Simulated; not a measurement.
# AgAu in the L10 ordering: electron–phonon coupling and resistivity, part 2 of 3

Each step names its level of theory.

So far, coupling constant λ: step 5 (coupling and resistivity: q 2×2×1, k 6×6×4, scattering 8×8×8) 0.157; step 6 (k-mesh 8×8×6, scattering mesh 12×12×8, q mesh 2×2×2) 0.157. Also log mean phonon energy ħω_log (meV): step 5 11.4; step 6 10.8.

The structure was built from a prototype and need not be the compound's stable phase.

**8. Electron–phonon run: D3(BJ) dispersion**

A dispersion correction changes the cell and the soft modes.

Contents of input.yaml:

```yaml
crystal:
  lattice:
    - [2.7771422571, 0.0, 0.0]
    - [0.0, 2.7771422571, 0.0]
    - [0.0, 0.0, 4.0471488951]
  atoms:
    - { symbol: Ag, position: [0.0, 0.0, 0.0] }
    - { symbol: Au, position: [0.5, 0.5, 0.5] }
kpoints:
  mp_grid: { grid: [6, 6, 4] }
hamiltonian:
  xc: lda
  dispersion: d3bj
scf:
  occupations: { method: methfessel_paxton, width: 0.2 }
output:
  eigenvalues: true
phonons:
  method: dfpt
  qmesh: [2, 2, 1]
  temperatures: { t_max: 1000, t_step: 50 }
  qpath:
    path:
      - [[0.0, 0.0, 0.0], [0.0, 0.5, 0.0], [0.5, 0.5, 0.0], [0.0, 0.0, 0.0], [0.0, 0.0, 0.5], [0.0, 0.5, 0.5], [0.5, 0.5, 0.5], [0.0, 0.0, 0.5]]
      - [[0.0, 0.5, 0.0], [0.0, 0.5, 0.5]]
      - [[0.5, 0.5, 0.0], [0.5, 0.5, 0.5]]
    npoints: 10
  electrical_resistivity:
    mesh: [12, 12, 8]
    temperatures: [20.0, 50.0, 77.0, 100.0, 150.0, 200.0, 300.0, 400.0, 600.0, 800.0]
  electron_occupations: "off"
```

On the command line:

```bash
$ dft run input.yaml --threads 4 --pin off --max-ram 8192MiB --backend cpu --events-out ev --progress --plain --runs-dir out
```

It took 31 s on 4 threads of Intel Xeon Platinum 8375C at 2.90GHz (Ice Lake), shared host; peak memory 0.69 GiB; 1.9 min of CPU time.

Numbers from this step:

* zero point energy: 0.04568 eV/cell
* highest frequency, solved or plainly interpolated: 196.3 cm⁻¹
* Debye temperature (second moment): 238 K
* resistivity at 300 K: 2.596 μΩ cm, mean of the axes
* coupling constant λ: 0.1223
* density of states at the Fermi level: 0.2702 states/eV a spin and cell
* log mean phonon energy ħω_log: 12.46 meV
* transport coupling constant λ_tr: 0.1225, 0.1225, 0.1283 (xx, yy, zz)
* Drude plasma energy: 7.003, 7.003, 8.453 eV (xx, yy, zz)
* resistivity times mean free path: 12.16, 12.16, 9.548 × 10⁻¹⁶ Ω m² (xx, yy, zz)
* second-moment phonon energy ħω₂: 14.09 meV, from the broadened α²F curve
* coupling λ by branch: 0.0332, 0.0247, 0.0252, 0.0173, 0.0133, 0.00861 (branches by rank of frequency)

Phonon-limited, linearised Boltzmann equation on a 12x12x8 mesh. Table of resistivity by temperature; values in μΩ cm:

```csv
temperature (K),along x,along z
20,0.00618,0.00457
50,0.182,0.142
77,0.483,0.365
100,0.754,0.560
150,1.31,0.965
200,1.84,1.35
300,2.86,2.07
400,3.84,2.76
600,5.74,4.10
800,7.59,5.39
```

Some states were left unconverged by the eigensolver. By its own test the run is not converged in the mesh. λ = 0.122 and 2.60 μΩ cm at 300 K, against 0.157 and 4.26 in the run with q 2×2×1, k 6×6×4, scattering 8×8×8 (-22.2 % and -39.0 %). N(E_F) moves by -14.4 % and the coupling-weighted phonon energy by +10.3 %; λ goes as N/ω², which would give -29.7 % if the matrix elements stayed. The run's own test puts 76 % between its two finest meshes on the component of the resistivity at 300 K that moves most, more than that change. Other meshes differ between these two runs as well, so not all of this comes from the named setting.

**9. Relaxing tightly for phonons (LDA, JTH PAW)**

The cell is relaxed at this level, with tight thresholds.

This step: DFT LDA, scalar-relativistic, plane waves, JTH PAW.

Contents of input.yaml:

```yaml
crystal:
  lattice:
    - [2.8090474696, 0.0, 0.0]
    - [0.0, 2.8090474696, 0.0]
    - [0.0, 0.0, 4.1152976376]
  atoms:
    - { symbol: Ag, position: [0.0, 0.0, 0.0] }
    - { symbol: Au, position: [0.5, 0.5, 0.5] }
kpoints:
  mp_grid: { grid: [10, 10, 8] }
hamiltonian:
  xc: lda
  pseudopotentials: { kind: paw, source: jth }
scf:
  occupations: { method: methfessel_paxton, width: 0.2 }
output:
  forces: true
  stress: true
  eigenvalues: true
  write_density: true
  write_potential: true
  elf: true
  volumetric_format: npy
relax:
  adjacent_minimum: "off"
  f_tol: 0.001
  max_steps: 60
  cell: { stress_tol: 0.01 }
```

The job ended after 18 s (4 threads; peak memory 0.71 GiB; 69 s of CPU time).

The steps of the relaxation:

```
step  energy less that of the first step (eV)  largest force component (eV/Å)  pressure (GPa)  volume (Å³)
   1                                   0.0000                          0.0000            0.24        32.47
   2                                   0.0000                          0.0000           -0.32        32.58
   3                                  -0.0001                          0.0000           -0.07        32.53
   4                                  -0.0001                          0.0000            0.02        32.52
   5                                  -0.0002                          0.0000            0.00        32.52
   6                                  -0.0002                          0.0000            0.00        32.52
   7                                  -0.0002                          0.0000            0.00        32.52
```

The log counts 1 steps on a newly chosen plane-wave basis, not all of them marked here; energy and pressure can jump at such steps.

```csv
"conventional cell, symmetrised",before,after,change
a (Å),2.809,2.818,+0.3 %
b (Å),2.809,2.818,+0.3 %
c (Å),4.115,4.095,-0.5 %
volume (Å³/atom),16.24,16.26,+0.2 %
```

The relaxed structure:

```
Ag Au
1.0
     2.81823    0.00000    0.00000
     0.00000    2.81823    0.00000
     0.00000    0.00000    4.09476
Ag Au
1 1
Direct
  0.00000 0.00000 0.00000
  0.50000 0.50000 0.50000
```

Numbers from this step:

```
pressure        : 2.52e-4 GPa
volume per atom : 16.26 Å³
```

ELF in the ac plane at fractional y = 0.500, with atoms of Au within 0.2 Å of it. It is the smooth field of the valence electrons, not physical close to the nuclei.

Values, 20 rows by 15 columns, each cell a mean:
```
0.17 0.17 0.17 0.16 0.16 0.15 0.14 0.14 0.14 0.14 0.15 0.16 0.16 0.17 0.17
0.17 0.17 0.17 0.17 0.17 0.17 0.17 0.17 0.17 0.17 0.17 0.17 0.17 0.17 0.17
0.18 0.18 0.18 0.18 0.19 0.20 0.21 0.22 0.22 0.21 0.20 0.19 0.18 0.18 0.18
0.19 0.19 0.20 0.21 0.23 0.25 0.27 0.28 0.28 0.27 0.25 0.23 0.21 0.20 0.19
0.21 0.21 0.22 0.25 0.28 0.31 0.33 0.34 0.34 0.33 0.31 0.28 0.25 0.22 0.21
0.22 0.23 0.25 0.29 0.33 0.34 0.32 0.31 0.31 0.32 0.34 0.33 0.29 0.25 0.23
0.23 0.24 0.27 0.32 0.32 0.27 0.20 0.16 0.16 0.20 0.27 0.32 0.32 0.27 0.24
0.24 0.26 0.30 0.32 0.25 0.14 0.07 0.04 0.04 0.07 0.14 0.25 0.32 0.30 0.26
0.25 0.27 0.31 0.30 0.18 0.06 0.01 0.01 0.01 0.01 0.06 0.18 0.30 0.31 0.27
0.25 0.27 0.32 0.29 0.15 0.04 0.00 0.01 0.01 0.00 0.04 0.15 0.29 0.32 0.27
0.25 0.27 0.31 0.30 0.18 0.06 0.01 0.01 0.01 0.01 0.06 0.18 0.30 0.31 0.27
0.24 0.26 0.30 0.32 0.25 0.14 0.06 0.03 0.03 0.06 0.14 0.25 0.32 0.30 0.26
0.23 0.24 0.28 0.32 0.32 0.26 0.19 0.16 0.16 0.19 0.26 0.32 0.32 0.28 0.24
0.22 0.23 0.25 0.29 0.33 0.34 0.32 0.30 0.30 0.32 0.34 0.33 0.29 0.25 0.23
0.21 0.21 0.22 0.25 0.28 0.31 0.33 0.34 0.34 0.33 0.31 0.28 0.25 0.22 0.21
0.19 0.19 0.20 0.21 0.23 0.26 0.27 0.28 0.28 0.27 0.26 0.23 0.21 0.20 0.19
0.18 0.18 0.18 0.19 0.19 0.21 0.22 0.22 0.22 0.22 0.21 0.19 0.19 0.18 0.18
0.17 0.17 0.17 0.17 0.17 0.17 0.17 0.17 0.17 0.17 0.17 0.17 0.17 0.17 0.17
0.17 0.17 0.17 0.16 0.16 0.15 0.15 0.14 0.14 0.15 0.15 0.16 0.16 0.17 0.17
0.17 0.17 0.16 0.16 0.15 0.14 0.14 0.13 0.13 0.14 0.14 0.15 0.16 0.16 0.17
```
Columns run along a (2.8 Å), rows up along c (4.1 Å). Atoms in or near the plane, at fractional coordinates: Au at (0.50, 0.50).

Valence density in the ac plane at fractional y = 0.500, with atoms of Au within 0.2 Å of it. It is the smooth field of the valence electrons, not physical close to the nuclei.

Values in e/Å³, 20 rows by 15 columns, each cell a mean:
```
0.2 0.2 0.2 0.2 0.2 0.1 0.1 0.1 0.1 0.1 0.1 0.2 0.2 0.2 0.2
0.2 0.2 0.2 0.2 0.2 0.1 0.1 0.1 0.1 0.1 0.1 0.2 0.2 0.2 0.2
0.2 0.2 0.2 0.2 0.2 0.2 0.2 0.2 0.2 0.2 0.2 0.2 0.2 0.2 0.2
0.2 0.2 0.2 0.2 0.2 0.3 0.3 0.3 0.3 0.3 0.3 0.2 0.2 0.2 0.2
0.2 0.2 0.2 0.3 0.4 0.5 0.6 0.7 0.7 0.6 0.5 0.4 0.3 0.2 0.2
0.2 0.2 0.3 0.4 0.6 1.0 1.3 1.4 1.4 1.3 1.0 0.6 0.4 0.3 0.2
0.2 0.3 0.4 0.6 1.1 1.6 2.0 2.2 2.2 2.0 1.6 1.1 0.6 0.4 0.3
0.3 0.3 0.5 0.9 1.6 2.2 2.6 2.8 2.8 2.6 2.2 1.6 0.9 0.5 0.3
0.3 0.4 0.6 1.2 1.9 2.5 2.9 3.2 3.2 2.9 2.5 1.9 1.2 0.6 0.4
0.3 0.4 0.7 1.3 2.1 2.6 3.1 3.4 3.4 3.1 2.6 2.1 1.3 0.7 0.4
0.3 0.4 0.6 1.2 1.9 2.5 2.9 3.2 3.2 2.9 2.5 1.9 1.2 0.6 0.4
0.3 0.3 0.5 1.0 1.6 2.2 2.6 2.8 2.8 2.6 2.2 1.6 1.0 0.5 0.3
0.2 0.3 0.4 0.6 1.1 1.6 2.0 2.2 2.2 2.0 1.6 1.1 0.6 0.4 0.3
0.2 0.2 0.3 0.4 0.7 1.0 1.3 1.5 1.5 1.3 1.0 0.7 0.4 0.3 0.2
0.2 0.2 0.2 0.3 0.4 0.5 0.6 0.7 0.7 0.6 0.5 0.4 0.3 0.2 0.2
0.2 0.2 0.2 0.2 0.2 0.3 0.3 0.3 0.3 0.3 0.3 0.2 0.2 0.2 0.2
0.2 0.2 0.2 0.2 0.2 0.2 0.2 0.2 0.2 0.2 0.2 0.2 0.2 0.2 0.2
0.2 0.2 0.2 0.2 0.2 0.1 0.1 0.1 0.1 0.1 0.1 0.2 0.2 0.2 0.2
0.2 0.2 0.2 0.2 0.2 0.1 0.1 0.1 0.1 0.1 0.1 0.2 0.2 0.2 0.2
0.2 0.2 0.2 0.2 0.2 0.1 0.1 0.1 0.1 0.1 0.1 0.2 0.2 0.2 0.2
```
Columns run along a (2.8 Å), rows up along c (4.1 Å). Atoms in or near the plane, at fractional coordinates: Au at (0.50, 0.50).

Electrostatic potential energy in the ac plane at fractional y = 0.500, with atoms of Au within 0.2 Å of it. With pseudopotentials it is smooth inside the atoms' cores, unlike the true potential.

Values in eV, 20 rows by 15 columns, each cell a mean:
```
 15  15  16  17  17  18  19  19  19  19  18  17  17  16  15
 16  16  16  17  17  18  18  18  18  18  18  17  17  16  16
 17  17  17  17  17  17  17  17  17  17  17  17  17  17  17
 17  17  17  17  16  15  14  14  14  14  15  16  17  17  17
 18  17  17  15  13  11   9   7   7   9  11  13  15  17  17
 17  17  15  13   8   3  -2  -5  -5  -2   3   8  13  15  17
 17  16  13   8   0  -9 -15 -19 -19 -15  -9   0   8  13  16
 16  15  11   2  -9 -19 -27 -31 -31 -27 -19  -9   2  11  15
 15  14   9  -2 -15 -26 -34 -37 -37 -34 -26 -15  -2   9  14
 15  13   8  -4 -17 -28 -37 -37 -37 -37 -28 -17  -4   8  13
 15  14   8  -2 -15 -26 -35 -37 -37 -35 -26 -15  -2   8  14
 16  15  11   2  -9 -19 -27 -31 -31 -27 -19  -9   2  11  15
 17  16  13   8  -1  -9 -16 -20 -20 -16  -9  -1   8  13  16
 17  17  15  12   8   2  -3  -6  -6  -3   2   8  12  15  17
 18  17  17  15  13  11   8   7   7   8  11  13  15  17  17
 17  17  17  17  16  15  14  14  14  14  15  16  17  17  17
 17  17  17  17  17  17  17  17  17  17  17  17  17  17  17
 16  16  16  17  17  18  18  18  18  18  18  17  17  16  16
 15  15  16  17  17  18  19  19  19  19  18  17  17  16  15
 15  15  16  17  17  18  19  19  19  19  18  17  17  16  15
```
Columns run along a (2.8 Å; values clipped at the 3rd and 97th percentile), rows up along c (4.1 Å). Atoms in or near the plane, at fractional coordinates: Au at (0.50, 0.50).

The largest force is now zero by symmetry and the largest stress component 0.0034 GPa, small enough for phonons.

**10. Electron–phonon run: JTH PAW files**

Another set of potentials is tried, at its own relaxed cell, which can differ from that of the runs before.

Contents of input.yaml:

```yaml
crystal:
  lattice:
    - [2.8182301847, 0.0, 0.0]
    - [0.0, 2.8182301847, 0.0]
    - [0.0, 0.0, 4.0947648286]
  atoms:
    - { symbol: Ag, position: [0.0, 0.0, 0.0] }
    - { symbol: Au, position: [0.5, 0.5, 0.5] }
kpoints:
  mp_grid: { grid: [6, 6, 4] }
hamiltonian:
  xc: lda
  pseudopotentials: { kind: paw, source: jth }
scf:
  occupations: { method: methfessel_paxton, width: 0.2 }
output:
  eigenvalues: true
phonons:
  method: dfpt
  qmesh: [2, 2, 1]
  temperatures: { t_max: 1000, t_step: 50 }
  qpath:
    path:
      - [[0.0, 0.0, 0.0], [0.0, 0.5, 0.0], [0.5, 0.5, 0.0], [0.0, 0.0, 0.0], [0.0, 0.0, 0.5], [0.0, 0.5, 0.5], [0.5, 0.5, 0.5], [0.0, 0.0, 0.5]]
      - [[0.0, 0.5, 0.0], [0.0, 0.5, 0.5]]
      - [[0.5, 0.5, 0.0], [0.5, 0.5, 0.5]]
    npoints: 10
  electrical_resistivity:
    mesh: [8, 8, 8]
    temperatures: [20.0, 50.0, 77.0, 100.0, 150.0, 200.0, 300.0, 400.0, 600.0, 800.0]
  electron_occupations: "off"
```

Wall time 52 s (4 threads); peak memory 1.6 GiB; 3.2 min of CPU time.

Numbers from this step:

```
zero point energy                                 : 0.04121 eV/cell
highest frequency, solved or plainly interpolated : 177.4 cm⁻¹
Debye temperature (second moment)                 : 215 K
resistivity at 300 K                              : 4.171 μΩ cm, mean of the axes
coupling constant λ                               : 0.1568
density of states at the Fermi level              : 0.3151 states/eV a spin and cell
log mean phonon energy ħω_log                     : 11.52 meV
transport coupling constant λ_tr                  : 0.162, 0.162, 0.1772 (xx, yy, zz)
Drude plasma energy                               : 6.315, 6.315, 8.183 eV (xx, yy, zz)
resistivity times mean free path                  : 12.75, 12.75, 10.09 × 10⁻¹⁶ Ω m² (xx, yy, zz)
second-moment phonon energy ħω₂                   : 12.87 meV, from the broadened α²F curve
coupling λ by branch                              : 0.0424, 0.035, 0.0301, 0.02, 0.0171, 0.0123 (branches by rank of frequency)
```

The Eliashberg function α²F has structure finer than the step of the table below, so its rows give means over 0.5 meV, whole bins alone (the curve runs from 0.086 to 21.9 meV). Peaks (meV: height): α²F 11.26: 0.256, 15.38: 0.144, 20.19: 0.0608; α²F tr 11.09: 0.233, 15.38: 0.223, 16.93: 0.0984, 20.19: 0.0664.

The Eliashberg function α²F by phonon energy; means over each step:

| phonon energy (meV) | α²F | α²F tr |
| --- | --- | --- |
| 1.0 | 1.3e-5 | 0 |
| 1.5 | 1.4e-4 | 1.2e-5 |
| 2.0 | 3.7e-4 | 1.0e-4 |
| 2.5 | 0.00106 | 2.4e-4 |
| 3.0 | 0.00195 | 5.6e-4 |
| 3.5 | 0.00279 | 9.8e-4 |
| 4.0 | 0.00375 | 0.00156 |
| 4.5 | 0.00476 | 0.00230 |
| 5.0 | 0.00575 | 0.00325 |
| 5.5 | 0.00698 | 0.00463 |
| 6.0 | 0.00883 | 0.00672 |
| 6.5 | 0.0115 | 0.00955 |
| 7.0 | 0.0155 | 0.0135 |
| 7.5 | 0.0209 | 0.0194 |
| 8.0 | 0.0271 | 0.0272 |
| 8.5 | 0.0323 | 0.0350 |
| 9.0 | 0.0445 | 0.0499 |
| 9.5 | 0.0685 | 0.0739 |
| 10.0 | 0.0907 | 0.0942 |
| 10.5 | 0.133 | 0.134 |
| 11.0 | 0.207 | 0.201 |
| 11.5 | 0.140 | 0.134 |
| 12.0 | 0.0599 | 0.0641 |
| 12.5 | 0.0642 | 0.0693 |
| 13.0 | 0.0645 | 0.0760 |
| 13.5 | 0.0654 | 0.0851 |
| 14.0 | 0.0551 | 0.0697 |
| 14.5 | 0.0477 | 0.0564 |
| 15.0 | 0.0623 | 0.0794 |
| 15.5 | 0.128 | 0.184 |
| 16.0 | 0.0768 | 0.0987 |
| 16.5 | 0.0660 | 0.0778 |
| 17.0 | 0.0655 | 0.0808 |
| 17.5 | 0.0427 | 0.0521 |
| 18.0 | 0.0304 | 0.0323 |
| 18.5 | 0.0314 | 0.0320 |
| 19.0 | 0.0403 | 0.0404 |
| 19.5 | 0.0525 | 0.0533 |
| 20.0 | 0.0588 | 0.0627 |
| 20.5 | 0.0548 | 0.0619 |
| 21.0 | 0.0269 | 0.0299 |
| 21.5 | 0.00600 | 0.00748 |

Some states were left unconverged by the eigensolver. By its own test the run is not converged in the mesh. λ = 0.157 and 4.17 μΩ cm at 300 K, against 0.157 and 4.26 in the run with q 2×2×1, k 6×6×4, scattering 8×8×8 (-0.2 % and -2.0 %). The run's own test puts 84 % between its two finest meshes on the component of the resistivity at 300 K that moves most, more than that change; on the next coarser mesh the mean ρ changes by -2.4 % between the two runs, against -2.0 % on the finest. By the run's own test λ moves by 9 % between its two finest scattering meshes.

**11. Coupling and resistivity: q 3×3×2, k 9×9×6, scattering 16×16×12**

The next rung changes the q mesh, which sets the reach of the force constants and couplings; the k mesh of the density and its response; the scattering mesh, which samples the Fermi surface; the phonon self-energy between the q points, now taken in.

This step: DFT LDA, scalar-relativistic, plane waves, PAW.

Contents of input.yaml:

```yaml
crystal:
  lattice:
    - [2.8133483324, 0.0, 0.0]
    - [0.0, 2.8133483324, 0.0]
    - [0.0, 0.0, 4.1031509566]
  atoms:
    - { symbol: Ag, position: [0.0, 0.0, 0.0] }
    - { symbol: Au, position: [0.5, 0.5, 0.5] }
kpoints:
  mp_grid: { grid: [9, 9, 6] }
hamiltonian:
  xc: lda
scf:
  occupations: { method: methfessel_paxton, width: 0.2 }
output:
  eigenvalues: true
phonons:
  method: dfpt
  qmesh: [3, 3, 2]
  temperatures: { t_max: 1000, t_step: 50 }
  qpath:
    path:
      - [[0.0, 0.0, 0.0], [0.0, 0.5, 0.0], [0.5, 0.5, 0.0], [0.0, 0.0, 0.0], [0.0, 0.0, 0.5], [0.0, 0.5, 0.5], [0.5, 0.5, 0.5], [0.0, 0.0, 0.5]]
      - [[0.0, 0.5, 0.0], [0.0, 0.5, 0.5]]
      - [[0.5, 0.5, 0.0], [0.5, 0.5, 0.5]]
    npoints: 10
  electrical_resistivity:
    mesh: [16, 16, 12]
    temperatures: [20.0, 50.0, 77.0, 100.0, 150.0, 200.0, 300.0, 400.0, 600.0, 800.0]
```

It took 4 min on 4 threads; peak memory 3.1 GiB; 16 min of CPU time.

Numbers from this step:

```
volume per atom                                   : 16.24 Å³
zero point energy                                 : 0.04088 eV/cell
highest frequency, solved or plainly interpolated : 183 cm⁻¹
Debye temperature (second moment)                 : 216 K
resistivity at 300 K                              : 2.879 μΩ cm, mean of the axes
coupling constant λ                               : 0.1427
density of states at the Fermi level              : 0.2576 states/eV a spin and cell
log mean phonon energy ħω_log                     : 10.79 meV
transport coupling constant λ_tr                  : 0.141, 0.141, 0.1487 (xx, yy, zz)
Drude plasma energy                               : 7.26, 7.26, 8.463 eV (xx, yy, zz)
resistivity times mean free path                  : 11.99, 11.99, 9.397 × 10⁻¹⁶ Ω m² (xx, yy, zz)
second-moment phonon energy ħω₂                   : 12.67 meV, from the broadened α²F curve
coupling λ by branch                              : 0.0368, 0.0278, 0.0287, 0.023, 0.0141, 0.0122 (branches by rank of frequency)
```

[end of part 2 of 3]

[Logs are printed without paths, hosts, clocks, repeated set-up lines and the standing remarks that a program may print on its own settings, such as how far it seeks lower states.]

[Hosts, paths, dates, database ids (printed as entryN), source tags and the programs' standing remarks are cut or masked in the printed files.]
